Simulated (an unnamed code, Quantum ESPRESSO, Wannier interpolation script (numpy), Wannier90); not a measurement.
# Berry curvature and Hall response of 1T ScF2 monolayer, part 2 of 3

How large a transverse current does the Berry curvature of 1T ScF2 monolayer drive, and how does it follow the filling?

Quantum ESPRESSO and Wannier90; PBE, plane waves, spinors with spin–orbit coupling; Wannier interpolation.

So far. Step 4 (SCF on spinors): The run ends ferromagnetic, in the typed pattern.

### 8. Wannier90

Level of this step: PBE plane-wave DFT on spinors with spin-orbit coupling, PseudoDojo norm-conserving fully relativistic potentials; Wannier functions (Wannier90).

The subspace is chosen for smoothness across the zone with the frozen states kept; with no localisation steps the functions are the projections of the trial orbitals on that subspace.

w.win

```
num_wann = 28
num_bands = 94
exclude_bands = 1-8
dis_win_max = 23.11
dis_froz_max = 3.24
dis_num_iter = 40
dis_conv_tol = 1e-7
dis_mix_ratio = 0.8
num_iter = 0
conv_tol = 1e-6
conv_window = 4
num_print_cycles = 50
guiding_centres = true
spinors = true
spn_formatted = true
write_u_matrices = true
begin projections
f=0.000000,0.000000,0.500000:s;d
f=0.333333,0.666667,0.574127:s;p
f=0.666667,0.333333,0.425873:s;p
end projections
begin unit_cell_cart
ang
 3.21629691 -0.00000000 0.00000000
 -1.60814846 2.78539483 0.00000000
 0.00000000 0.00000000 15.62000000
end unit_cell_cart
begin atoms_frac
Sc 0.00000000 0.00000000 0.50000000
F 0.33333333 0.66666667 0.57412686
F 0.66666667 0.33333333 0.42587314
end atoms_frac
mp_grid = 5 5 1
begin kpoints
 0.0000000000 0.0000000000 0.0000000000
 0.0000000000 0.2000000000 0.0000000000
 0.0000000000 0.4000000000 0.0000000000
 ... (the rest of the uniform mesh)
end kpoints
```

Launch:

```console
$ OMP_NUM_THREADS=1 mpirun -n 4 wannier90.x w > wannier90.out
```

The program printed:

```text
[excerpt: banners, tables of k-points and intermediate centres left out]
                                    SYSTEM
                                    ------
                              Lattice Vectors (Ang)
                    a_1     3.216297  -0.000000   0.000000
                    a_2    -1.608148   2.785395   0.000000
                    a_3     0.000000   0.000000  15.620000
                   Unit Cell Volume:     139.93422  (Ang^3)
                        Reciprocal-Space Vectors (Ang^-1)
                    b_1     1.953546   1.127881  -0.000000
                    b_2     0.000000   2.255761  -0.000000
                    b_3    -0.000000  -0.000000   0.402253
 *----------------------------------------------------------------------------*
 |   Site       Fractional Coordinate          Cartesian Coordinate (Ang)     |
 +----------------------------------------------------------------------------+
 | sc   1   0.00000   0.00000   0.50000   |    0.00000   0.00000   7.81000    |
 | f    1   0.33333   0.66667   0.57413   |   -0.00000   1.85693   8.96786    |
 | f    2   0.66667   0.33333   0.42587   |    1.60815   0.92846   6.65214    |
 *----------------------------------------------------------------------------*
                                ------------
[... cut ...]
  WF centre and spread   10  ( -0.000647,  0.006410,  7.810037 )     1.58750000
  WF centre and spread   11  ( -0.004369,  0.002388,  7.809990 )     1.53777342
  WF centre and spread   12  ( -0.000389,  0.005317,  7.810034 )     1.59968338
  WF centre and spread   13  ( -0.000020,  1.856939,  8.875204 )     0.84876053
  WF centre and spread   14  ( -0.000007,  1.856928,  8.847092 )     0.96410632
  WF centre and spread   15  ( -0.000000,  1.856930,  8.970337 )     0.57005185
  WF centre and spread   16  ( -0.000013,  1.856948,  8.972785 )     0.57416297
  WF centre and spread   17  ( -0.001133,  1.860638,  8.946132 )     0.66150516
  WF centre and spread   18  ( -0.000157,  1.864944,  8.947468 )     0.66491212
  WF centre and spread   19  ( -0.000418,  1.854744,  8.946143 )     0.66116389
  WF centre and spread   20  ( -0.000060,  1.851375,  8.947560 )     0.66183304
  WF centre and spread   21  (  1.608168,  0.928456,  6.744797 )     0.84863949
  WF centre and spread   22  (  1.608155,  0.928467,  6.772908 )     0.96410323
  WF centre and spread   23  (  1.608149,  0.928465,  6.649663 )     0.57005131
  WF centre and spread   24  (  1.608161,  0.928447,  6.647215 )     0.57416263
  WF centre and spread   25  (  1.606984,  0.925557,  6.673857 )     0.66097454
  WF centre and spread   26  (  1.607917,  0.922286,  6.672540 )     0.66456142
  WF centre and spread   27  (  1.607744,  0.933012,  6.673868 )     0.66120308
  WF centre and spread   28  (  1.608093,  0.937416,  6.672449 )     0.66149826
  Sum of centres and spreads ( 12.832565, 22.359901,218.680005 )    34.95193478
         Spreads (Ang^2)       Omega I      =    25.787434534
        ================       Omega D      =     0.110627884
                               Omega OD     =     9.053872404
    Final Spread (Ang^2)       Omega Total  =    34.951934822
 Writing checkpoint file w.chk... done
 *---------------------------------------------------------------------------*
 |                               PLOTTING                                    |
 *---------------------------------------------------------------------------*
 *===========================================================================*
 *===========================================================================*
 All done: wannier90 exiting
```

Wannier90's subspace iteration was stopped at its cap, which is common practice; the check of the interpolation is the first test of the model.

Numbers from this step:

```
gauge-invariant spread : 25.79 Å²
diagonal spread        : 0.1106 Å²
off-diagonal spread    : 9.054 Å²
total spread           : 34.95 Å²
```

### 9. Check of the interpolation

Before any sum the model is held against the path.

w.win

```
(the same file with)
geninterp = true
```

Launch:

```console
$ OMP_NUM_THREADS=1 postw90.x w > geninterp.out
```

The program printed:

```text
[excerpt: banners, tables of k-points and intermediate centres left out]
                                    SYSTEM
                                    ------
                              Lattice Vectors (Ang)
                    a_1     3.216297  -0.000000   0.000000
                    a_2    -1.608148   2.785395   0.000000
                    a_3     0.000000   0.000000  15.620000
                   Unit Cell Volume:     139.93422  (Ang^3)
                        Reciprocal-Space Vectors (Ang^-1)
                    b_1     1.953546   1.127881  -0.000000
                    b_2     0.000000   2.255761  -0.000000
                    b_3    -0.000000  -0.000000   0.402253
 *----------------------------------------------------------------------------*
 |   Site       Fractional Coordinate          Cartesian Coordinate (Ang)     |
 +----------------------------------------------------------------------------+
 | sc   1   0.00000   0.00000   0.50000   |    0.00000   0.00000   7.81000    |
 | f    1   0.33333   0.66667   0.57413   |   -0.00000   1.85693   8.96786    |
 | f    2   0.66667   0.33333   0.42587   |    1.60815   0.92846   6.65214    |
 *----------------------------------------------------------------------------*
 *-------------------------------- POSTW90 -----------------------------------*
 |  Number of Wannier Functions               :                28             |
 |  Number of electrons per state             :                 1             |
 |  Scissor shift applied to conduction bands :             0.000             |
 |  Number of valence bands                   :       not defined             |
 |  Fermi energy (eV)                         :             0.000             |
 |  Output verbosity (1=low, 5=high)          :                 1             |
[... cut ...]
 *----------------------------------------------------------------------------*
 *----------------------------------------------------------------------------*
 *------------------------Generic Band Interpolation--------------------------*
 |  Compute Properties at given k-points      :                 T             |
 |  Calculate band gradients                  :                 F             |
 |  Write data into a single file             :                 T             |
 *----------------------------------------------------------------------------*
 *---------------------------------- K-MESH ----------------------------------*
 +----------------------------------------------------------------------------+
 |                    Distance to Nearest-Neighbour Shells                    |
 |                    ------------------------------------                    |
 |          Shell             Distance (Ang^-1)          Multiplicity         |
 |          -----             -----------------          ------------         |
 +----------------------------------------------------------------------------+
 | The b-vectors are chosen automatically                                     |
 | The following shells are used:                       1,  2                 |
 +----------------------------------------------------------------------------+
 |                        Shell   # Nearest-Neighbours                        |
 |                        -----   --------------------                        |
 |                          1               2                                 |
 |                          2               6                                 |
 +----------------------------------------------------------------------------+
 | Completeness relation is fully satisfied [Eq. (B1), PRB 56, 12847 (1997)]  |
 +----------------------------------------------------------------------------+
 |                  b_k Vectors (Ang^-1) and Weights (Ang^2)                  |
 |                  ----------------------------------------                  |
 |            No.         b_k(x)      b_k(y)      b_k(z)        w_b           |
 |            ---        --------------------------------     --------        |
 +----------------------------------------------------------------------------+
 |                           b_k Directions (Ang^-1)                          |
 |                           -----------------------                          |
 |            No.           x           y           z                         |
 |            ---        --------------------------------                     |
 +----------------------------------------------------------------------------+
 Reading restart information from file w.chk :
 written on   at 21:34:03 ... done
 *---------------------------------------------------------------------------*
 |                      Generic Band Interpolation routines                  |
 *---------------------------------------------------------------------------*
 |                                All done.                                  |
 *---------------------------------------------------------------------------*
 *===========================================================================*
 *===========================================================================*
 All done: postw90 exiting
```

Wannier model against the run's bands. Electronic bands along the path, in eV, zero at the Fermi level; # counts the bands kept:

| point | #1 | #2 | #3 | #4 | #5 |
| --- | --- | --- | --- | --- | --- |
| Γ | 0.11 | 0.14 | 0.15 | 0.49 | 0.58 |
| halfway | -0.51 | 0.47 | 0.66 | 0.79 | 1.29 |
| M | -0.92 | -0.02 | 1.13 | 1.38 | 1.74 |
| halfway | -0.59 | 0.37 | 0.98 | 1.00 | 1.61 |
| K | 0.14 | 0.31 | 0.79 | 1.19 | 1.29 |
| halfway | -0.36 | 0.24 | 0.65 | 0.92 | 1.12 |
| Γ | 0.11 | 0.14 | 0.15 | 0.49 | 0.58 |

The same for DFT:

| point | #1 | #2 | #3 | #4 | #5 |
| --- | --- | --- | --- | --- | --- |
| Γ | 0.11 | 0.14 | 0.15 | 0.49 | 0.58 |
| M | -0.93 | -0.01 | 1.15 | 1.42 | 1.76 |
| K | 0.22 | 0.24 | 0.78 | 1.27 | 1.28 |
| Γ | 0.11 | 0.14 | 0.15 | 0.49 | 0.58 |

Read from the output:

```yaml
miss_along_the_path_near_the_fermi_energy_r_m_s: 0.0358 eV
miss_along_the_path_near_the_fermi_energy_largest: 0.203 eV
```

### 10. Hall conductivity by postw90

postw90 sums the same curvature point by point at zero temperature, here on a coarse mesh as a check of size and sign.

w.win

```
(the same file with)
berry = true
berry_task = ahc
berry_kmesh = 55 55 1
berry_curv_adpt_kmesh = 3
berry_curv_adpt_kmesh_thresh = 200
fermi_energy_min = -0.0083
fermi_energy_max = 1.9917
fermi_energy_step = 0.1
```

Launch:

```console
$ OMP_NUM_THREADS=1 mpirun -n 4 postw90.x w > ahc.out
```

The program printed:

```text
[excerpt: banners, tables of k-points and intermediate centres left out]
                                    SYSTEM
                                    ------
                              Lattice Vectors (Ang)
                    a_1     3.216297  -0.000000   0.000000
                    a_2    -1.608148   2.785395   0.000000
                    a_3     0.000000   0.000000  15.620000
                   Unit Cell Volume:     139.93422  (Ang^3)
                        Reciprocal-Space Vectors (Ang^-1)
                    b_1     1.953546   1.127881  -0.000000
                    b_2     0.000000   2.255761  -0.000000
                    b_3    -0.000000  -0.000000   0.402253
 *----------------------------------------------------------------------------*
 |   Site       Fractional Coordinate          Cartesian Coordinate (Ang)     |
 +----------------------------------------------------------------------------+
 | sc   1   0.00000   0.00000   0.50000   |    0.00000   0.00000   7.81000    |
 | f    1   0.33333   0.66667   0.57413   |   -0.00000   1.85693   8.96786    |
 | f    2   0.66667   0.33333   0.42587   |    1.60815   0.92846   6.65214    |
 *----------------------------------------------------------------------------*
 *-------------------------------- POSTW90 -----------------------------------*
 |  Number of Wannier Functions               :                28             |
 |  Number of electrons per state             :                 1             |
 |  Scissor shift applied to conduction bands :             0.000             |
 |  Number of valence bands                   :       not defined             |
 |  Fermi energy     :      21 steps from   -0.008 to    1.992 eV             |
 |  Output verbosity (1=low, 5=high)          :                 1             |
[... cut ...]
 ==========    -0.1434     0.0812    -4.3354
 Fermi energy (ev):    0.9917
  Points triggering refinement:    0( 0.00%)
 AHC (S/cm)       x          y          z
 ==========    -0.1883     0.0837     9.8825
 Fermi energy (ev):    1.0917
  Points triggering refinement:    0( 0.00%)
 AHC (S/cm)       x          y          z
 ==========    -0.2014     0.0542    57.8205
 Fermi energy (ev):    1.1917
  Points triggering refinement:    5( 0.17%)
 AHC (S/cm)       x          y          z
 ==========     0.6833    -0.4883   -45.3139
 Fermi energy (ev):    1.2917
  Points triggering refinement:    0( 0.00%)
 AHC (S/cm)       x          y          z
 ==========    -0.0191    -0.2653   -18.9000
 Fermi energy (ev):    1.3917
  Points triggering refinement:    0( 0.00%)
 AHC (S/cm)       x          y          z
 ==========     0.2783    -0.1226     3.7764
 Fermi energy (ev):    1.4917
  Points triggering refinement:    0( 0.00%)
 AHC (S/cm)       x          y          z
 ==========     0.3536    -0.3180    37.2429
 Fermi energy (ev):    1.5917
  Points triggering refinement:    5( 0.17%)
 AHC (S/cm)       x          y          z
 ==========     1.3326     0.0970   165.8260
 Fermi energy (ev):    1.6917
  Points triggering refinement:    0( 0.00%)
 AHC (S/cm)       x          y          z
 ==========     1.3493    -0.0373    16.5988
 Fermi energy (ev):    1.7917
  Points triggering refinement:    3( 0.10%)
 AHC (S/cm)       x          y          z
 ==========    -0.1849     0.4233    28.8416
 Fermi energy (ev):    1.8917
  Points triggering refinement:    6( 0.20%)
 AHC (S/cm)       x          y          z
 ==========     0.9842    -0.1662  -106.8570
 Fermi energy (ev):    1.9917
  Points triggering refinement:    6( 0.20%)
 AHC (S/cm)       x          y          z
 ==========    -0.7295     0.6273    20.7038
 *===========================================================================*
 *===========================================================================*
 All done: postw90 exiting
```

T = 0 K, mesh [55, 55, 1]. The anomalous Hall conductivity, xy by shift of the Fermi energy, zero at the Fermi energy typed for the model:

| shift of the Fermi energy (eV) | anomalous Hall conductivity, xy (e²/h) |
| --- | --- |
| -1.000 | 0 |
| -0.900 | 0 |
| -0.800 | 0 |
| -0.700 | -0.001 |
| -0.600 | -0.001 |
| -0.500 | -0.002 |
| -0.400 | -0.004 |
| -0.300 | -0.015 |
| -0.200 | -0.027 |
| -0.100 | -0.017 |
| 0.000 | 0.04 |
| 0.100 | 0.233 |
| 0.200 | -0.183 |
| 0.300 | -0.076 |
| 0.400 | 0.015 |
| 0.500 | 0.15 |
| 0.600 | 0.668 |
| 0.700 | 0.067 |
| 0.800 | 0.116 |
| 0.900 | -0.431 |
| 1.000 | 0.083 |

The scan is centred on the Fermi energy typed for the model. At zero temperature and on this coarse mesh it is a rough check: at zero shift it gives 0.040 against 0.009 from the script's dense sum, whose Fermi energy is moved by +38 meV.

[end of part 2 of 3]

[Logs and program files are shortened in this print: banners, set-up blocks, solver, clock and traceback lines can be left out without a mark of their own.]

[Logs are printed without paths, hosts, clocks, repeated set-up lines and the standing remarks that a program may print on its own settings, such as how far it seeks lower states.]

[Hosts, paths, dates, database ids (printed as entryN), source tags and the programs' standing remarks are cut or masked in the printed files.]

[Where a cell is said to come from a database of computed structures, the database is the Materials Project.]

[Lattice constants of own cells that a recipe calls measured were typed without a cited source.]

[This study's Quantum ESPRESSO runs used version 7.5.]
